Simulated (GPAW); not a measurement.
Some values are withheld and marked by numbers in brackets.

```json
{"subject": "honeycomb SbBi monolayer in an electric field", "lattice_ang": [[4.2316, 0.0, 0.0], [-2.1158, 3.6646, 0.0], [0.0, 0.0, 15.6802]], "atoms": [["Bi", 0.6667, 0.3333, 0.4464], ["Sb", 0.3333, 0.6667, 0.5536]], "method": "GPAW, PAW setups; slab in vacuum (and 2 further levels or steps)", "program": "GPAW 26.7.0", "settings_of_one_run": "mode pw, cutoff 400 eV, PBE, k mesh (9, 9), fermi-dirac smearing, smearing width 0.05 eV, nbands 160, dipole on, probe 4.8 Å, vac 7 Å", "cost": "10 runs, 10 min in all on 1 thread of Arm Neoverse V2, shared host (the runs of this entry)", "notes": "The levels nearest the Fermi level on the mesh lie 1.00 eV apart, so the slab is gapped there: the smearing puts the Fermi level inside the gap, and from either face the ionisation energy is the work function plus 0.51 eV. Both are Kohn-Sham levels on the mesh, and semilocal gaps are too small, so the affinity tends to come out too large and the ionisation energy too small. The relaxation of atoms and cell ran in a fully periodic cell without the dipole layer, so the atoms of this polar layer felt a small spurious field. The layer’s cell and atoms come from the relaxation; spin-orbit coupling and temperature are left out.", "results": {"work_function_upper_and_lower_face_fermi_level_placed_in_the_gap_by_the_smearing": "4.295 and 3.739 eV", "ionisation_energy_from_the_upper_face_highest_filled_level_on_the_mesh": "4.81 eV", "electron_affinity_from_the_upper_face_lowest_empty_kohn_sham_level_on_the_mesh": "3.80 eV", "dipole_along_the_normal": "-0.0478 e Å", "induced_dipole_per_field": "[1]", "out_of_plane_polarisability_per_area_alpha_eps_0_a": "4.65 Å"}}
```

Fill in the bracketed values.

[1] induced dipole per field (honeycomb SbBi monolayer): 0.399 e Å per V/Å. The field induces 0.399 e Å per V/Å, a polarisable thickness α/(ε0 A) of 4.65 Å beside 1.68 Å between the outermost nuclei. A perfect conductor would give the distance between its two image planes; a dielectric of thickness t gives t(1 - 1/ε).

[Logs are printed without paths, hosts, clocks, repeated set-up lines and the standing remarks that a program may print on its own settings, such as how far it seeks lower states.]

[Hosts, paths, dates, database ids (printed as entryN), source tags and the programs' standing remarks are cut or masked in the printed files.]
